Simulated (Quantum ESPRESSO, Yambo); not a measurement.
# Quasiparticle gap of SnSeS (1T monolayer (Janus)) in Yambo, part 2 of 2

Wanted: ground state, empty states, screening and self-energy for SnSeS (1T monolayer (Janus)).

Quantum ESPRESSO 7.5 and Yambo 5.3.0; PBE and many-body steps on it, plane waves. Known limits of the many-body steps: not at the basis limit; exchange with frozen shells missing; no spin-orbit coupling.

So far. Step 3 (Bands along the symmetry lines): The gap is 0.956 eV, −0.059 eV from the run before at this level. Step 4 (Empty states on the mesh, 6×6×1 mesh, 105 bands): On this mesh the gap is 0.956 eV.

## Step 5: Conversion and set-up

This step: Yambo 5.3.0; conversion and set-up on PBE, plane waves, norm-conserving pseudopotentials.

The states are converted to the many-body program's format and the q mesh is built.

Command:

```bash
(cd o/x.save; p2y > p2y.log; mv SAVE ../..); yambo > setup.log
```

Output:

```text
 Yambo, version 5.3.0

 [02] CORE Variables Setup
 =========================

  [02.01] Unit cells
  ==================

  Cell kind             :  HCP
  Atoms in the cell     :  Sn  S  Se
  number of Sn atoms    :  1
  number of S  atoms    :  1
  number of Se atoms    :  1

  List of atomic masses
  Mass of Sn    :  118.7100
  Mass of S     :  32.06000
  Mass of Se    :  78.97100

  List of atomic coordinates    : [cc]
  Sn1       :   0.00000   0.00000  14.27052  order 1
  S1       : -0.35805E-09   4.1344       17.030      order 2
  Se1       :   3.58053   2.06722  11.21791  order 3

  Alat factors          :   7.16106   6.20166  28.34589 [a.u.]
  Direct lattice volume :   1258.85    [a.u.]
  Direct lattice vectors:  A[ 1 ]  A[ 2 ]  A[ 3 ]
   A[ 1 ]:   1.0000     -0.30471E-10   0.0000      [iru]
    7.1611     -0.18897E-09   0.0000      [cc]
   A[ 2 ]: -0.500000  1.000000  0.000000  [iru]
  -3.580528  6.201657  0.000000  [cc]
   A[ 3 ]:  0.000000  0.000000  1.000000  [iru]
    0.00000   0.00000  28.34589  [cc]

  Recip. lattice volume :  0.197045 [a.u.]
  Recip. lattice vectors:  B[ 1 ]  B[ 2 ]  B[ 3 ]
   B[ 1 ]:  1.000000  0.500000  0.000000  [iku]
   0.877410  0.506573 -0.000000  [cc]
   B[ 2 ]:  0.30471E-10   1.0000       0.0000      [iku]
   0.26736E-10   1.0131      -0.0000      [cc]
   B[ 3 ]:  0.000000  0.000000  1.000000  [iku]
  -0.000000 -0.000000  0.221661  [cc]

  [02.02] Symmetries
  ==================

  Inversion symmetry    : yes
  Spatial inversion     : no
  Inversion index       :   7
  K-space Time-reversal : yes
  Magnetic symmetries   : no
  Time-reversal derived K-space symmetries:   7  12
  Group table correct   : yes
  Symmetries units      :  [cc]

   [S  1]:   1.0000      0.14968E-26   0.0000      0.24677E-16   1.0000       0.0000       0.0000       0.0000       1.0000
   [S  2]: -0.500000  0.866025  0.000000 -0.866025 -0.500000  0.000000  0.000000  0.000000  1.000000
   [S  3]: -0.500000 -0.866025  0.000000  0.866025 -0.500000  0.000000  0.000000  0.000000  1.000000
   [S  4]:  -1.0000      0.52778E-10   0.0000     -0.24677E-16   1.0000       0.0000       0.0000       0.0000       1.0000
   [S  5]:  0.500000  0.866025  0.000000  0.866025 -0.500000  0.000000  0.000000  0.000000  1.000000
   [S  6]:  0.500000 -0.866025  0.000000 -0.866025 -0.500000  0.000000  0.000000  0.000000  1.000000
   [S* 7]:  -1.0000     -0.14968E-26  -0.0000     -0.24677E-16  -1.0000      -0.0000      -0.0000      -0.0000      -1.0000
   [S* 8]:  0.500000 -0.866025 -0.000000  0.866025  0.500000 -0.000000 -0.000000 -0.000000 -1.000000
   [S* 9]:  0.500000  0.866025 -0.000000 -0.866025  0.500000 -0.000000 -0.000000 -0.000000 -1.000000
   [S*10]:   1.0000     -0.52778E-10  -0.0000      0.24677E-16  -1.0000      -0.0000      -0.0000      -0.0000      -1.0000
   [S*11]: -0.500000 -0.866025 -0.000000 -0.866025  0.500000 -0.000000 -0.000000 -0.000000 -1.000000
[...]
K/Q-points units:
  rlu = crystal or reduced units; cc = cartesian coordinates; iku = interal k-units

  K [1]          [rlu]:  0.000000  0.000000  0.000000
         WF components:  14497
  K [2]          [rlu]: -0.11723E-26  0.16667       0.0000
         WF components:  14623
  K [3]          [rlu]: -0.62119E-27  0.33333       0.0000
         WF components:  14642
  K [4]          [rlu]: -0.22185E-26 -0.50000       0.0000
         WF components:  14660
  K [5]          [rlu]:  0.166667  0.166667  0.000000
         WF components:  14626
  K [6]          [rlu]:  0.166667  0.333333  0.000000
         WF components:  14685
  K [7]          [rlu]:  0.333333  0.333333  0.000000
         WF components:  14670

  [02.05] Energies & Occupations
  ==============================

  [X] === General ===
  [X] Electronic Temperature                        :  0.000000  0.000000 [eV K]
  [X] Bosonic    Temperature                        :  0.000000  0.000000 [eV K]
  [X] Finite Temperature mode                       : no
  [X] El. density                                   :  0.19299E+24 [cm-3]
  [X] Fermi Level                                   : -0.832841 [eV]

  [X] === Gaps and Widths ===
  [X] Conduction Band Min                           :  0.955861 [eV]
  [X] Valence Band Max                              :  0.000000 [eV]
  [X] Filled Bands                                  :  18
  [X] Empty Bands                                   :   19  105
  [X] Direct Gap                                    :  1.353899 [eV]
  [X] Direct Gap localized at k                     :   4
  [X] Indirect Gap                                  :  0.955861 [eV]
  [X] Indirect Gap between kpts                     :   1   4
  [X] Last valence band width                       :  0.768594 [eV]
  [X] 1st conduction band width                     :  1.298304 [eV]

  E @ K [1]:  [eV]
  -46.60644 -46.60644 -46.57078 -46.57078 -46.55861 -21.12854 -21.12854 -21.09832
[...]
occ @ K [1]
[...]
E @ K [2]:  [eV]
[...]
occ @ K [2]
[...]
E @ K [3]:  [eV]
[...]
occ @ K [3]
[...]
E @ K [4]:  [eV]
[...]
occ @ K [4]
[...]
E @ K [5]:  [eV]
[...]
occ @ K [5]
[...]
E @ K [6]:  [eV]
[...]
occ @ K [6]
[...]
E @ K [7]:  [eV]
[...]
occ @ K [7]
[...]
0.000000  0.000000  0.000000  0.000000  0.000000  0.000000  0.000000  0.000000
   0.000000  0.000000  0.000000  0.000000  0.000000  0.000000  0.000000  0.000000

 [03] Transferred momenta grid and indexing
 ==========================================

 IBZ Q-points                                      :   7
 BZ  Q-points                                      :   36

 K/Q-points units:
 rlu = crystal or reduced units; cc = cartesian coordinates; iku = interal k-units

 Q [1]          [rlu]:  0.000000  0.000000  0.000000
 Q [2]          [rlu]:  0.47490E-17  0.16667       0.0000
 Q [3]          [rlu]:  0.94980E-17  0.33333       0.0000
 Q [4]          [rlu]: -0.14247E-16 -0.50000       0.0000
 Q [5]          [rlu]:  0.166667  0.166667  0.000000
 Q [6]          [rlu]:  0.166667  0.333333  0.000000
 Q [7]          [rlu]:  0.333333  0.333333  0.000000

  [03.01] X indexes
  =================

   [03.01.01] Sigma indexes
   ========================

 [06] Game Over & Game summary
```

## Step 6: Screening and self-energy, 6×6×1 mesh, 105 bands, screening to 129.3 eV

G0W0 replaces the xc potential by the self-energy, built once from these orbitals. Only a window of levels is corrected, while the sums run over the empty bands that the input names.

This step: G0W0 on PBE, plane waves, norm-conserving pseudopotentials.

Input file gw1.in:

```
HF_and_locXC
gw0
dyson
ppa
em1d
rim_cut
rim_w
RandQpts= 3000000
RandGvec= 100 RL
CUTGeo= "slab z"
RandGvecW= 9 RL
EXXRLvcs= 78 Ry
VXCRLvcs= 312 Ry
Chimod= "HARTREE"
% BndsRnXp
 1 | 105 |
%
NGsBlkXp= 9.5 Ry
% LongDrXp
 1 | 1 | 0 |
%
% GbndRnge
 1 | 105 |
%
DysSolver= "n"
ExtendOut
PPAPntXp= 27.21138 eV
% QPkrange
 1 | 7 | 14 | 20 |
%
```

Command:

```bash
OMP_NUM_THREADS=1 mpirun -n 4 yambo -F gw1.in -J gw1 -C gw1 > gw1.log
```

Output:

```text
 Yambo, version 5.3.0

 [02] CORE Variables Setup
 =========================

  [... cell, symmetries and grids as in the set-up ...]

  [02.05] Energies & Occupations
  ==============================

  [X] === General ===
  [X] Electronic Temperature                        :  0.000000  0.000000 [eV K]
  [X] Bosonic    Temperature                        :  0.000000  0.000000 [eV K]
  [X] Finite Temperature mode                       : no
  [X] El. density                                   :  0.19299E+24 [cm-3]
  [X] Fermi Level                                   : -0.832841 [eV]

  [X] === Gaps and Widths ===
  [X] Conduction Band Min                           :  0.955861 [eV]
  [X] Valence Band Max                              :  0.000000 [eV]
  [X] Filled Bands                                  :  18
  [X] Empty Bands                                   :   19  105
  [X] Direct Gap                                    :  1.353899 [eV]
  [X] Direct Gap localized at k                     :   4
  [X] Indirect Gap                                  :  0.955861 [eV]
  [X] Indirect Gap between kpts                     :   1   4
  [X] Last valence band width                       :  0.768594 [eV]
  [X] 1st conduction band width                     :  1.298304 [eV]

 [03] Transferred momenta grid and indexing
 ==========================================

 IBZ Q-points                                      :   7
 BZ  Q-points                                      :   36

 K/Q-points units:
 rlu = crystal or reduced units; cc = cartesian coordinates; iku = interal k-units

 Q [1]          [rlu]:  0.000000  0.000000  0.000000
 Q [2]          [rlu]:  0.47490E-17  0.16667       0.0000
 Q [3]          [rlu]:  0.94980E-17  0.33333       0.0000
 Q [4]          [rlu]: -0.14247E-16 -0.50000       0.0000
 Q [5]          [rlu]:  0.166667  0.166667  0.000000
 Q [6]          [rlu]:  0.166667  0.333333  0.000000
 Q [7]          [rlu]:  0.333333  0.333333  0.000000

 [04] Coloumb potential Random Integration (RIM)
 ===============================================

 Performing RIM of v_slab

  [04.01] RIM initialization
  ==========================

  * Diagonal components only detected *

  8 x (sBL volume)        :  0.043788 [a.u.]
  sBZ random points       :  3000000
  Points outside the sBZ  :  24001124
  RL volume               :  0.197045 [a.u.]
  Integrated volume       :  0.197035 [a.u.]

  [04.02] RIM integrals
  =====================

  Gamma point sphere radius             :  0.039648 [a.u.]
  Points outside the sphere             :  2398760
  [Int_sBZ(q=0) 1/q^2]*(Vol_sBZ)^(-1/3) =:  7.501584
                                 should be <:  7.795600

  Summary of Coulomb integrals for non-metallic bands |Q|[au] RIM/Bare

  Q [1] 0.100000E-4 0.962284 * Q [2] 0.168858 1.002943
  Q [5] 0.292470 1.025942 * Q [3] 0.337715 1.024230
  Q [6] 0.446755 1.017703 * Q [4] 0.506573 1.014875
  Q [7] 0.584940 1.011225
  Non-periodic chartesian directions : none
  Optical renormalization            :  28.34589 [au]
  Polarizability dimension           : length

 [05] Coloumb potential CutOffslab
 =================================

 Cut directionsZ
 Slab Cutoff:Z
 Symmetry test passed : yes

 [06] Dipoles
 ============

  [06.01] Setup: observables and procedures
  =========================================

  [WARNING] [x,Vnl] slows the Dipoles computation. To neglect it rename the ns.kb_pp file

 [07] Dynamic Dielectric Matrix (PPA)
 ====================================

 [WR./gw1//ndb.pp]---------------------------------------------------------------
  Brillouin Zone Q/K grids (IBZ/BZ)                :    7   36    7   36
  RL vectors                                       :  17509 [WF]
  Coulomb cutoff potential                         : slab z
  Electronic Temperature                           :  0.000000 [K]
  Bosonic    Temperature                           :  0.000000 [K]
  PPA    diel. fun.  energies                      : Perdew, Burke & Ernzerhof(X)+Perdew, Burke & Ernzerhof(C)
  wavefunctions                                    : Perdew, Burke & Ernzerhof(X)+Perdew, Burke & Ernzerhof(C)
  Global Gauge                                     : length
  X matrix size                                    :   689
  X band range                                     :    1  105
  X e/h energy range                               : -1.000000 -1.000000 [eV]
  X Time ordering                                  : R
  X Hxc Kernel                                     : HARTREE
  X Drude frequency                                :  0.000000  0.000000
  X poles                                          :  100.0000 [o/o]
  RL vectors in the sum                            :  17509
  [r,Vnl] included                                 : yes
  Field direction                                  :  0.707107E-5  0.707107E-5   0.00000
  BZ energy Double Grid                            : no
  BZ energy DbGd points                            : 0
  BZ Q point size factor                           : -1.000000
  X Optical Averaged directions                    : none

 [08] Local Exchange-Correlation + Non-Local Fock
 ================================================

 [VXC] Plane waves :  116949
 [EXS] Plane waves :  14509

 QP @ state[ 1 ] K range:   1   7
 QP @ state[ 1 ] b range:  14  20

 [xc] Functional : Perdew, Burke & Ernzerhof(X)+Perdew, Burke & Ernzerhof(C)
 [xc] LIBXC used to calculate xc functional
  PP Number of Atomic Species                      :  3
  NLCC RL compoments                               :  116949
  PP Number of Atomic Species                      :  3
  NLCC RL compoments                               :  116949

 [xc] E_xc :  -22.20046 [Ha]
      E_xc :  -44.40091 [Ry]

  Local XC kind (lXC) : Perdew, Burke & Ernzerhof(X)+Perdew, Burke & Ernzerhof(C)
  Non-Local XC kind (nlXC) : Hartree-Fock

  Corrections @ K [1] :  [eV]
 <14|nlXC|14> = -15.84753 -0.96938E-17 <14|lXC|14> = -12.22910 -0.18882E-15
 <15|nlXC|15> = -15.85645  0.92413E-17 <15|lXC|15> = -13.15360 -0.28323E-15
 <16|nlXC|16> = -15.85645  0.26833E-16 <16|lXC|16> = -13.15360 -0.37763E-15
 <17|nlXC|17> = -16.88433 -0.28612E-17 <17|lXC|17> = -13.82536 -0.70806E-16
 <18|nlXC|18> = -16.88433 -0.10808E-16 <18|lXC|18> = -13.82536  0.000000
 <19|nlXC|19> = -9.578032 -0.18110E-17 <19|lXC|19> = -12.33337  0.18882E-15
 <20|nlXC|20> = -7.320640 -0.90682E-18 <20|lXC|20> = -10.80428  0.23602E-16

  Corrections @ K [2] :  [eV]
 <14|nlXC|14> = -15.62184 -0.43665E-17 <14|lXC|14> = -12.21607  0.47204E-16
 <15|nlXC|15> = -15.90798 -0.11334E-16 <15|lXC|15> = -12.88705  0.47204E-16
 <16|nlXC|16> = -15.98224  0.28534E-17 <16|lXC|16> = -12.76811 -0.94408E-16
[...]
Corrections @ K [3] :  [eV]
[...]
Corrections @ K [4] :  [eV]
[...]
Corrections @ K [5] :  [eV]
[...]
Corrections @ K [6] :  [eV]
[...]
Corrections @ K [7] :  [eV]
[...]
<16|nlXC|16> = -15.91204  0.12006E-16 <16|lXC|16> = -11.84223  0.35403E-16
 <17|nlXC|17> = -15.88781 -0.62423E-17 <17|lXC|17> = -12.64968  0.000000
 <18|nlXC|18> = -16.17446 -0.92489E-17 <18|lXC|18> = -12.89755  0.94408E-16
 <19|nlXC|19> = -9.735968 -0.20778E-17 <19|lXC|19> = -12.80817 -0.94408E-16
 <20|nlXC|20> = -6.657376 -0.17972E-18 <20|lXC|20> = -10.72961 -0.18882E-15

  [08.01] Hartree-Fock occupations report
  =======================================

  [Hartree-Fock] === General ===
  [Hartree-Fock] Electronic Temperature             :  0.000000  0.000000 [eV K]
  [Hartree-Fock] Bosonic    Temperature             :  0.000000  0.000000 [eV K]
  [Hartree-Fock] Finite Temperature mode            : no
  [Hartree-Fock] El. density                        :  0.19299E+24 [cm-3]
  [Hartree-Fock] Fermi Level                        : -0.832841 [eV]

  [Hartree-Fock] === Gaps and Widths ===
  [Hartree-Fock] Conduction Band Min                :  3.704733 [eV]
  [Hartree-Fock] Valence Band Max                   : -2.977827 [eV]
  [Hartree-Fock] Filled Bands                       :  18
  [Hartree-Fock] Empty Bands                        :   19  105
  [Hartree-Fock] Direct Gap                         :  7.045434 [eV]
  [Hartree-Fock] Direct Gap localized at k          :   4
  [Hartree-Fock] Indirect Gap                       :  6.682560 [eV]
  [Hartree-Fock] Indirect Gap between kpts          :   2   4
  [Hartree-Fock] Last valence band width            :  1.067679 [eV]
  [Hartree-Fock] 1st conduction band width          :  1.581059 [eV]

 [09] Dyson equation: Newton solver
 ==================================

  [09.01] RIM-W interpolation
  ===========================

  [WARNING] RIM-W works only for 2D semiconductors with slab cutoff
  Found compatible q grid: 2D
  q_min[ 1 ]:  0.16667      0.97091E-11   0.0000     [rlu]
   0.166667  0.083333  0.000000 [iku]
  q_min[ 2 ]:  0.47490E-17  0.16667       0.0000     [rlu]
   0.50786E-11  0.16667       0.0000     [iku]
  G-vectors :   9
  G-vectors loaded:   63
  Number of interpolated frequencies:  2

  Evaluating coefficients q = 0
  Evaluating coefficients q = 0

  [09.02] RIM-W integrals
  =======================

  8 x (sBL volume)        :  0.043788 [a.u.]
  sBZ random points       :  3000000
  Points outside the sBZ  :  24001124
  RL volume               :  0.197045 [a.u.]
  Integrated volume       :  0.197035 [a.u.]

  [09.03] RIM integrals
  =====================

  Comparison between head Wc = W - v averages: < Wc > [au] RIM-W/RIM

   < -Wc [Q = 1] > 0.316820E-1 0.354034E-4 * < -Wc [Q = 2] > 0.005291 0.005120
   < -Wc [Q = 3] > 0.101397E-2 0.995517E-3 * < -Wc [Q = 4] > 0.350726E-3 0.346861E-3
   < -Wc [Q = 5] > 0.001466 0.001437 * < -Wc [Q = 6] > 0.497797E-3 0.492912E-3
   < -Wc [Q = 7] > 0.242054E-3 0.240824E-3

  Comparison between head Wc = W - v averages: < Wc > [au] RIM-W/RIM

   < -Wc [G = 1,G`=0] > 0.316820E-1 0.354034E-4 * < -Wc [G = 2,G`=0] >-0.001830 0.000000
   < -Wc [G = 3,G`=0] >-0.001830 0.000000 * < -Wc [G = 4,G`=0] >-0.952156E-5  0.00000
   < -Wc [G = 5,G`=0] >-0.950406E-5  0.00000 * < -Wc [G = 6,G`=0] > 0.143644E-3  0.00000
   < -Wc [G = 7,G`=0] > 0.143625E-3  0.00000 * < -Wc [G = 8,G`=0] >-0.257138E-4  0.00000
   < -Wc [G = 9,G`=0] >-0.257123E-4  0.00000

 [10] G0W0 (W PPA)
 =================

 [  GW  ] Bands range     :    1  105
 [GW/PPA] G damping       :  0.100000 [eV]

 QP @ state[ 1 ] K range:   1   7
 QP @ state[ 1 ] b range:  14  20

  Sc/G bands                                       :    1  105
  Sc/G damping                                     :  0.100000 ev
  Sc bands terminator                              : no
  Sx RL components                                 :  14509

  QP @ state[ 1 ] K range                          :   1   7
  QP @ state[ 1 ] b range                          :  14  20
  GF energies kind                                 : Perdew, Burke & Ernzerhof(X)+Perdew, Burke & Ernzerhof(C)
  GF WF`s kind                                     : Perdew, Burke & Ernzerhof(X)+Perdew, Burke & Ernzerhof(C)
  Xs energies kind                                 : Perdew, Burke & Ernzerhof(X)+Perdew, Burke & Ernzerhof(C)
  Xs WF`s kind                                     : Perdew, Burke & Ernzerhof(X)+Perdew, Burke & Ernzerhof(C)

 [14] Game Over & Game summary
```

This step gave:

```
G0W0 gap on the mesh                         : 2.447 eV
starting gap on the mesh                     : 0.9559 eV
k of the valence top                         : 0, 0.1667, 0
k of the conduction bottom                   : 0, -0.5, 0
least direct G0W0 gap on the computed points : 2.727 eV
Z at the valence top                         : 0.7546
Z at the conduction bottom                   : 0.7704
```

The gap on the mesh goes from 0.96 eV to 2.45 eV, a correction of +1.49 eV. The start differs from the 1.01 eV found before because the two sample other k points.

Limits: finite bands, cutoff and mesh; exchange with frozen shells missing; no spin-orbit coupling. v1 is the top filled band, c1 the lowest empty one. Levels before and after the correction, in eV, zero at the valence-band top of each column:

```csv
,conduction bottom,valence top
Kohn-Sham,0.96,0.00
G0W0,2.45,0.00
```

```
                    level  energy (eV)
Kohn-Sham  (0 0.167 0) v4       -1.380
Kohn-Sham  (0 0.167 0) v3       -1.217
Kohn-Sham  (0 0.167 0) v2       -0.913
Kohn-Sham  (0 0.167 0) v1       -0.058
Kohn-Sham  (0 0.167 0) c1        2.254
Kohn-Sham  (0 0.167 0) c2        4.033
Kohn-Sham   (0 -0.5 0) v4       -2.369
Kohn-Sham   (0 -0.5 0) v3       -2.223
Kohn-Sham   (0 -0.5 0) v2       -0.714
Kohn-Sham   (0 -0.5 0) v1       -0.398
Kohn-Sham   (0 -0.5 0) c1        0.956
Kohn-Sham   (0 -0.5 0) c2        4.260
     G0W0  (0 0.167 0) v4       -1.135
     G0W0  (0 0.167 0) v3       -1.181
     G0W0  (0 0.167 0) v2       -0.927
     G0W0  (0 0.167 0) v1        0.000
     G0W0  (0 0.167 0) c1        3.780
     G0W0  (0 0.167 0) c2        5.401
     G0W0   (0 -0.5 0) v4       -2.270
     G0W0   (0 -0.5 0) v3       -2.237
     G0W0   (0 -0.5 0) v2       -0.643
     G0W0   (0 -0.5 0) v1       -0.280
     G0W0   (0 -0.5 0) c1        2.447
     G0W0   (0 -0.5 0) c2        5.684
```

## Step 7: Where the time went

Times are wall times on the hardware named with each run, good to a factor of about two.

| step | time | memory (GiB) |
| --- | --- | --- |
| ground state | 27 s | 0.61 |
| bands along the symmetry lines | 16 s | 0.48 |
| empty states on the mesh | 36 s | 0.87 |

## Step 8: Summary of results

```
PBE gap              : 0.96 eV, indirect
G0W0 gap on the mesh : 2.45 eV
GW settings          : 6×6×1 mesh, 105 bands, screening to 129.3 eV, Godby-Needs plasmon pole
known limits         : not at the basis limit; exchange with frozen shells missing; no spin-orbit coupling
```

**Reading.** G0W0 moves the gap on the mesh from 0.96 eV to 2.45 eV (+1.49 eV), with Z of 0.75 and 0.77 at the edges. The dearest step here is «screening and self-energy». Bands and cutoff are finite, so the gap is not at the basis limit. The miss can reach some tenths of an eV and take either sign; the mesh is an error of its own. The norm-conserving file of at least one element keeps a d shell over frozen s and p shells of the same row. Exchange with those shells is missing from the self-energy, an error of 0.3 to 0.9 eV in cases checked, whose sign depends on which edge lies on those atoms. The many-body steps are scalar-relativistic: spin-orbit coupling is not in them.

[Paths, hosts, dates, memory and timing lines, banners, echoed tables and standing remarks are left out of the program output.]

[Logs are printed without paths, hosts, clocks, repeated set-up lines and the standing remarks that a program may print on its own settings, such as how far it seeks lower states.]

[Runs of the session that timed out or met a known fault of the program may be left out.]

[Hosts, paths, dates, database ids (printed as entryN), source tags and the programs' standing remarks are cut or masked in the printed files.]
